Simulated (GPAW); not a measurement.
**Screening of a field by 1T-BiSI monolayer**

Aim: the dipole that a field along the normal induces in 1T-BiSI monolayer.

Program: GPAW 26.7.0. Level of theory: GPAW, PAW setups; layer in a repeated cell with vacuum, relaxation of atoms and in-plane cell, in the first sound run; inputs show where later runs differ. Results are calculated unless marked as measured.

Report form: the programs' logs are mostly left out.

**1. The starting structure**

The cell holds 3 atoms: 1 I, 1 Bi and 1 S. Cell: a = 4.237 Å, b = 4.237 Å, c = 18.971 Å, α = 90.0°, β = 90.0°, γ = 120.0°. Vacuum lies along c.

Coordinates:

```cif
data_structure
_symmetry_space_group_name_H-M 'P 1'
_symmetry_Int_Tables_number 1
_cell_length_a 4.2370
_cell_length_b 4.2370
_cell_length_c 18.9713
_cell_angle_alpha 90.000
_cell_angle_beta 90.000
_cell_angle_gamma 120.000
_cell_volume 294.95
loop_
_atom_site_label
_atom_site_type_symbol
_atom_site_fract_x
_atom_site_fract_y
_atom_site_fract_z
_atom_site_occupancy
I1 I 0.66667 0.33333 0.42169 1
Bi2 Bi 0.00000 0.00000 0.51916 1
S3 S 0.33333 0.66667 0.57831 1
```

**2. Relaxing the atoms**

The atoms are relaxed first, since the surface dipole, and with it the work function, follows the positions of the outer layers.

run.py

```python
import json
import numpy as np
from ase import Atoms
from ase.filters import FrechetCellFilter
from ase.optimize import BFGS
from gpaw import GPAW, PW

slab = Atoms(
    ['I', 'Bi', 'S'],
    positions=[
        [2.11850, 1.22312, 8.00000],
        [0.00000, 0.00000, 9.84917],
        [-0.00000, 2.44623, 10.97129]],
    cell=[[4.237, 0.0, 0.0], [-2.1185, 3.66935, 0.0], [0.0, 0.0, 18.9713]],
    pbc=[True, True, True])

slab.calc = GPAW(mode=PW(600), xc='PBE', kpts={'size': (9, 9, 1), 'gamma': True},
                 occupations={'name': 'fermi-dirac', 'width': 0.05}, nbands='160%',
                 convergence={'density': 1e-05}, maxiter=200,
                 symmetry={'tolerance': 1e-3}, txt='slab.txt')
result = {}
# The in-plane cell is free; stress needs a cell that repeats along all three vectors
path = []
opt = BFGS(FrechetCellFilter(slab, mask=[1, 1, 0, 0, 0, 1]), maxstep=0.2)
opt.attach(lambda: path.append((slab.get_potential_energy(), slab.positions.tolist(), slab.get_forces().tolist())))
result['relaxed'] = bool(opt.run(fmax=0.02, steps=45))
result['path'] = path
result['cell'] = slab.cell.tolist()
print('in-plane lattice', slab.cell.cellpar().round(4)[[0, 1, 5]])
energy = slab.get_potential_energy()
fermi = slab.calc.get_fermi_level()
v = slab.calc.get_electrostatic_potential().mean((0, 1)) - fermi
n = slab.calc.get_pseudo_density().mean((0, 1))
L = slab.cell[2, 2]
z = np.arange(len(v)) * L / len(v)
low, high = slab.positions[:, 2].min(), slab.positions[:, 2].max()
below, above = np.interp([low - 5.8, high + 5.8], z, v)
slopes = [np.interp(x, z, np.gradient(v, z)) for x in (low - 5.8, high + 5.8)]
eps = np.array([[slab.calc.get_eigenvalues(k, s) for k in range(len(slab.calc.get_ibz_k_points()))]
                for s in range(slab.calc.get_number_of_spins())]) - fermi
top, bottom = eps[eps < 0].max(), eps[eps > 0].min()
dipole = slab.get_dipole_moment()[2]
print(f'energy {energy:.4f} eV, Fermi level {fermi:.4f} eV, dipole {dipole:.5f} e A')
print(f'potential 5.8 A off the faces, from the Fermi level: lower {below:.4f} eV, upper {above:.4f} eV')
print(f'slope of the potential there: lower {slopes[0]:.5f}, upper {slopes[1]:.5f} eV/A')
print(f'nearest levels on the mesh: {top:.4f} and {bottom:.4f} eV')
print('magnetic moment', round(slab.get_magnetic_moment(), 3))
result.update(energy=energy, fermi=fermi, dipole=dipole, below=below, above=above, slopes=slopes, edges=[top, bottom],
              z=z.tolist(), v=v.tolist(), n=n.tolist(), positions=slab.positions.tolist(),
              forces=slab.get_forces(apply_constraint=False).tolist(), moments=slab.get_magnetic_moments().tolist())
json.dump(result, open('result.json', 'w'))
```

Command:

```bash
OMP_NUM_THREADS=1 OPENBLAS_NUM_THREADS=1 python run.py
```

It took 5.3 min on 1 thread of Intel Xeon Platinum 8488C (Sapphire Rapids), shared host; peak memory 0.42 GiB.

This step gave:

```
dipole along the normal                    : -0.04856 e·Å
levels nearest the Fermi level on the mesh : -1.033, 0.9009 eV from the Fermi level
```

Electrostatic potential energy of an electron (without an applied field's), less the Fermi level, planar mean against z:

z (Å), electrostatic potential energy of an electron (without an applied field's), less the Fermi level, planar mean (eV) and a bar from the least value:
```
      0.0        5.3 ##############################
      0.5        5.3 ##############################
      1.0        5.3 ##############################
      1.5        5.3 ##############################
      2.0        5.2 ##############################
      2.5        5.2 ##############################
      3.0        5.2 ##############################
      3.5        5.2 ##############################
      4.0        5.2 ##############################
      4.5        5.2 ##############################
      5.0        5.1 ##############################
      5.5        5.1 #############################
      6.0        4.8 #############################
      6.5        3.7 ###########################
      7.0       -0.9 ####################
      7.5      -11.6 ####
      8.0      -10.1 ######
      8.5       -1.3 ####################
      9.0       -1.3 ####################
      9.5       -9.3 ########
     10.0      -14.3 
     10.5       -6.9 ###########
     11.0       -8.7 ########
     11.5       -5.5 #############
     12.0        2.6 ##########################
     12.5        4.9 #############################
     13.0        5.3 ##############################
     13.5        5.4 ##############################
     14.0        5.4 ##############################
     14.5        5.4 ##############################
     15.0        5.4 ##############################
     15.5        5.4 ##############################
     16.0        5.4 ##############################
     16.5        5.4 ##############################
     17.0        5.4 ##############################
     17.5        5.3 ##############################
     18.0        5.3 ##############################
     18.5        5.3 ##############################
```

The pseudo valence density, planar mean by z:

z (Å), pseudo valence density, planar mean (e/Å³) and a bar from the least value:
```
     0.00      0.000 
     0.53      0.000 
     1.05      0.000 
     1.58      0.000 
     2.11      0.000 
     2.46      0.000 
     2.99      0.000 
     3.51      0.000 
     4.04      0.000 
     4.57      0.000 
     5.09      0.001 
     5.62      0.005 
     6.15      0.025 #
     6.68      0.106 ####
     7.03      0.219 #########
     7.55      0.154 ######
     8.08      0.255 ##########
     8.61      0.203 ########
     9.13      0.220 #########
     9.66      0.752 ##############################
    10.19      0.690 ############################
    10.72      0.362 ##############
    11.24      0.252 ##########
    11.77      0.208 ########
    12.12      0.098 ####
    12.65      0.021 #
    13.17      0.004 
    13.70      0.001 
    14.23      0.000 
    14.76      0.000 
    15.28      0.000 
    15.81      0.000 
    16.34      0.000 
    16.69      0.000 
    17.21      0.000 
    17.74      0.000 
    18.27      0.000 
    18.80      0.000
```

The relaxation lowered the energy of the cell by 0.356 eV (energies extrapolated to zero smearing; the optimiser's log prints free energies). The largest force left on a free atom is 0.0044 eV/Å.

**3. The slab's potential**

With the geometry fixed, the planar mean of the potential gives the vacuum level on each side.

This step: GPAW, PAW setups; slab in vacuum (GPAW 26.7.0).

The cell differs from the one that the last finished run ended in (c 18.971 → 19.520 Å).

Changes to run.py since step 2:

```diff
@@ -3,4 +3,2 @@
 from ase import Atoms
-from ase.filters import FrechetCellFilter
-from ase.optimize import BFGS
 from gpaw import GPAW, PW
@@ -10,21 +8,14 @@
     positions=[
-        [2.11850, 1.22312, 8.00000],
-        [0.00000, 0.00000, 9.84917],
-        [-0.00000, 2.44623, 10.97129]],
-    cell=[[4.237, 0.0, 0.0], [-2.1185, 3.66935, 0.0], [0.0, 0.0, 18.9713]],
-    pbc=[True, True, True])
+        [2.09468, 1.20936, 8.00000],
+        [-0.00000, -0.00000, 10.18494],
+        [-0.00000, 2.41872, 11.52005]],
+    cell=[[4.18935, -0.0, 0.0], [-2.09468, 3.62808, 0.0], [0.0, 0.0, 19.52]],
+    pbc=[True, True, False])
 
-slab.calc = GPAW(mode=PW(600), xc='PBE', kpts={'size': (9, 9, 1), 'gamma': True},
+slab.calc = GPAW(mode=PW(400), xc='PBE', kpts={'size': (9, 9, 1), 'gamma': True},
                  occupations={'name': 'fermi-dirac', 'width': 0.05}, nbands='160%',
                  convergence={'density': 1e-05}, maxiter=200,
+                 poissonsolver={'dipolelayer': 'xy'},
                  symmetry={'tolerance': 1e-3}, txt='slab.txt')
 result = {}
-# The in-plane cell is free; stress needs a cell that repeats along all three vectors
-path = []
-opt = BFGS(FrechetCellFilter(slab, mask=[1, 1, 0, 0, 0, 1]), maxstep=0.2)
-opt.attach(lambda: path.append((slab.get_potential_energy(), slab.positions.tolist(), slab.get_forces().tolist())))
-result['relaxed'] = bool(opt.run(fmax=0.02, steps=45))
-result['path'] = path
-result['cell'] = slab.cell.tolist()
-print('in-plane lattice', slab.cell.cellpar().round(4)[[0, 1, 5]])
 energy = slab.get_potential_energy()
```

Run time: 17 s. Hardware: 1 thread; peak memory 0.22 GiB.

This step gave:

```yaml
dipole_along_the_normal: -0.03471 e·Å
levels_nearest_the_fermi_level_on_the_mesh: -1.020, 0.9131 eV from the Fermi level
upper_work_function: 5.524 eV
lower_work_function: 5.109 eV
upper_ionisation_energy: 6.544 eV
```

Table of electrostatic potential energy of an electron (without an applied field's), less the Fermi level, planar mean by z:

```
z (Å)  electrostatic potential energy of an electron (without an applied field's), less the Fermi level, planar mean (eV)
  0.0                                                                                                                5.32
  0.5                                                                                                                5.11
  1.0                                                                                                                5.11
  1.5                                                                                                                5.11
  2.0                                                                                                                5.11
  2.5                                                                                                                5.11
  3.0                                                                                                                5.11
  3.5                                                                                                                5.11
  4.0                                                                                                                5.11
  4.5                                                                                                                5.11
  5.0                                                                                                                5.10
  5.5                                                                                                                5.08
  6.0                                                                                                                4.98
  6.5                                                                                                                4.52
  7.0                                                                                                                2.50
  7.5                                                                                                               -4.84
  8.0                                                                                                               -13.7
  8.5                                                                                                               -5.67
  9.0                                                                                                              -0.245
  9.5                                                                                                               -3.68
 10.0                                                                                                               -13.1
 10.5                                                                                                               -11.4
 11.0                                                                                                               -6.00
 11.5                                                                                                               -10.2
 12.0                                                                                                               -1.15
 12.5                                                                                                                3.98
 13.0                                                                                                                5.19
 13.5                                                                                                                5.45
 14.0                                                                                                                5.51
 14.5                                                                                                                5.52
 15.0                                                                                                                5.52
 15.5                                                                                                                5.52
 16.0                                                                                                                5.52
 16.5                                                                                                                5.52
 17.0                                                                                                                5.52
 17.5                                                                                                                5.52
 18.0                                                                                                                5.52
 18.5                                                                                                                5.52
 19.0                                                                                                                5.52
```

The pseudo valence density, planar mean oscillates, so the rows of the table below give means over windows of 0.5 Å about each position, cut where the curve ends. Its maxima inside the range that stand out by 2 % of the span (Å: e/Å³): 7.52: 0.254, 8.54: 0.274, 10.17: 0.978. Its minima: 7.93: 0.129, 9.15: 0.180.

Pseudo valence density, planar mean against z; means over each step:

z (Å), pseudo valence density, planar mean (e/Å³) and a bar:
```
      4.5      0.000 
      5.0      0.000 
      5.5      0.002 
      6.0      0.008 
      6.5      0.033 #
      7.0      0.122 #####
      7.5      0.223 #########
      8.0      0.163 ######
      8.5      0.246 ##########
      9.0      0.200 ########
      9.5      0.275 ###########
     10.0      0.760 ##############################
     10.5      0.681 ###########################
     11.0      0.369 ###############
     11.5      0.277 ###########
     12.0      0.214 ########
     12.5      0.085 ###
     13.0      0.021 #
     13.5      0.004 
     14.0      0.001 
     14.5      0.000 
     15.0      0.000
```

The layer is gapped, so the Fermi level lies somewhere inside the gap, set by smearing and numerics, and these work functions are no property of the material; the band edges below the vacuum level are. The potential is flat to 1.4e-4 eV/Å where it is read, so the vacuum is wide enough.

**4. In a field**

A uniform field along the normal polarises the slab; the atoms stay fixed, so this is the electronic response alone.

Changes to run.py since step 3:

```diff
@@ -4,2 +4,3 @@
 from gpaw import GPAW, PW
+from gpaw.external import ConstantElectricField
 
@@ -18,2 +19,3 @@
                  poissonsolver={'dipolelayer': 'xy'},
+                 external=ConstantElectricField(-0.2, [0, 0, 1]),
                  symmetry={'tolerance': 1e-3}, txt='slab.txt')
```

It took 44 s on 1 thread; peak memory 0.34 GiB.

Numbers from this step:

```yaml
dipole_along_the_normal: -0.1264 e·Å
levels_nearest_the_fermi_level_on_the_mesh: -1.028, 0.9228 eV from the Fermi level
potential_below_the_slab_the_applied_field_s_own_ramp_left_out: 4.547 eV from the Fermi level
potential_above_the_slab_the_applied_field_s_own_ramp_left_out: 6.052 eV from the Fermi level
```

The electrostatic potential energy of an electron (without an applied field's), less the Fermi level, planar mean by z:

z (Å), electrostatic potential energy of an electron (without an applied field's), less the Fermi level, planar mean (eV) and a bar from the least value:
```
        0        5.3 #############################
        1        4.5 ############################
        2        4.5 ############################
        3        4.5 ############################
        4        4.5 ############################
        5        4.5 ############################
        6        4.4 ############################
        7        2.0 ########################
        8      -14.0 
        9       -0.4 ####################
       10      -13.1 #
       11       -5.8 ############
       12       -0.7 ####################
       13        5.7 #############################
       14        6.0 ##############################
       15        6.1 ##############################
       16        6.1 ##############################
       17        6.1 ##############################
       18        6.1 ##############################
       19        6.1 ##############################
```

Force by atom:

```csv
atom,x (eV/Å),y (eV/Å),z (eV/Å),size
I1,0.0000,0.0000,0.0344,0.0344
Bi2,0.0000,0.0000,-0.0571,0.0571
S3,0.0000,0.0000,0.0222,0.0222
```

The dipole is now -0.126 e Å, against -0.035 in the run without a field.

**5. In a field**

Changes to run.py since step 4:

```diff
@@ -19,3 +19,3 @@
                  poissonsolver={'dipolelayer': 'xy'},
-                 external=ConstantElectricField(-0.2, [0, 0, 1]),
+                 external=ConstantElectricField(-0.1, [0, 0, 1]),
                  symmetry={'tolerance': 1e-3}, txt='slab.txt')
```

It took 44 s on 1 thread; peak memory 0.34 GiB.

This step gave:

```yaml
dipole_along_the_normal: -0.08060 e·Å
levels_nearest_the_fermi_level_on_the_mesh: -1.036, 0.9065 eV from the Fermi level
potential_below_the_slab_the_applied_field_s_own_ramp_left_out: 4.816 eV from the Fermi level
potential_above_the_slab_the_applied_field_s_own_ramp_left_out: 5.776 eV from the Fermi level
```

Table of electrostatic potential energy of an electron (without an applied field's), less the Fermi level, planar mean by z:

```csv
z (Å),"electrostatic potential energy of an electron (without an applied field's), less the Fermi level, planar mean (eV)"
0.0,5.30
0.5,4.82
1.0,4.82
1.5,4.82
2.0,4.82
2.5,4.82
3.0,4.82
3.5,4.82
4.0,4.82
4.5,4.81
5.0,4.81
5.5,4.79
6.0,4.69
6.5,4.24
7.0,2.24
7.5,-5.06
8.0,-13.9
8.5,-5.80
9.0,-0.325
9.5,-3.71
10.0,-13.1
10.5,-11.4
11.0,-5.89
11.5,-10.1
12.0,-0.952
12.5,4.20
13.0,5.43
13.5,5.70
14.0,5.76
14.5,5.77
15.0,5.77
15.5,5.78
16.0,5.78
16.5,5.78
17.0,5.78
17.5,5.78
18.0,5.78
18.5,5.77
19.0,5.78
```

The dipole is now -0.0806 e Å, against -0.035 in the run without a field.

**6. In a field**

Changes to run.py since step 5:

```diff
@@ -19,3 +19,3 @@
                  poissonsolver={'dipolelayer': 'xy'},
-                 external=ConstantElectricField(-0.1, [0, 0, 1]),
+                 external=ConstantElectricField(-0.05, [0, 0, 1]),
                  symmetry={'tolerance': 1e-3}, txt='slab.txt')
```

It took 43 s on 1 thread; peak memory 0.34 GiB.

**7. In a field**

Changes to run.py since step 6:

```diff
@@ -19,3 +19,3 @@
                  poissonsolver={'dipolelayer': 'xy'},
-                 external=ConstantElectricField(-0.05, [0, 0, 1]),
+                 external=ConstantElectricField(0.05, [0, 0, 1]),
                  symmetry={'tolerance': 1e-3}, txt='slab.txt')
```

The job ended after 41 s (1 thread; peak memory 0.34 GiB).

The electrostatic potential energy of an electron (without an applied field's), less the Fermi level, planar mean by z:

| z (Å) | electrostatic potential energy of an electron (without an applied field's), less the Fermi level, planar mean (eV) |
| --- | --- |
| 0.0 | 5.33 |
| 0.5 | 5.26 |
| 1.0 | 5.26 |
| 1.5 | 5.26 |
| 2.0 | 5.26 |
| 2.5 | 5.26 |
| 3.0 | 5.26 |
| 3.5 | 5.26 |
| 4.0 | 5.26 |
| 4.5 | 5.26 |
| 5.0 | 5.25 |
| 5.5 | 5.23 |
| 6.0 | 5.13 |
| 6.5 | 4.66 |
| 7.0 | 2.63 |
| 7.5 | -4.72 |
| 8.0 | -13.6 |
| 8.5 | -5.60 |
| 9.0 | -0.202 |
| 9.5 | -3.66 |
| 10.0 | -13.1 |
| 10.5 | -11.4 |
| 11.0 | -6.05 |
| 11.5 | -10.3 |
| 12.0 | -1.24 |
| 12.5 | 3.87 |
| 13.0 | 5.07 |
| 13.5 | 5.33 |
| 14.0 | 5.39 |
| 14.5 | 5.40 |
| 15.0 | 5.40 |
| 15.5 | 5.40 |
| 16.0 | 5.40 |
| 16.5 | 5.40 |
| 17.0 | 5.40 |
| 17.5 | 5.40 |
| 18.0 | 5.40 |
| 18.5 | 5.40 |
| 19.0 | 5.40 |

(Part 1 of 2 ends here.)

[Logs are printed without paths, hosts, clocks, repeated set-up lines and the standing remarks that a program may print on its own settings, such as how far it seeks lower states.]

[Hosts, paths, dates, database ids (printed as entryN), source tags and the programs' standing remarks are cut or masked in the printed files.]
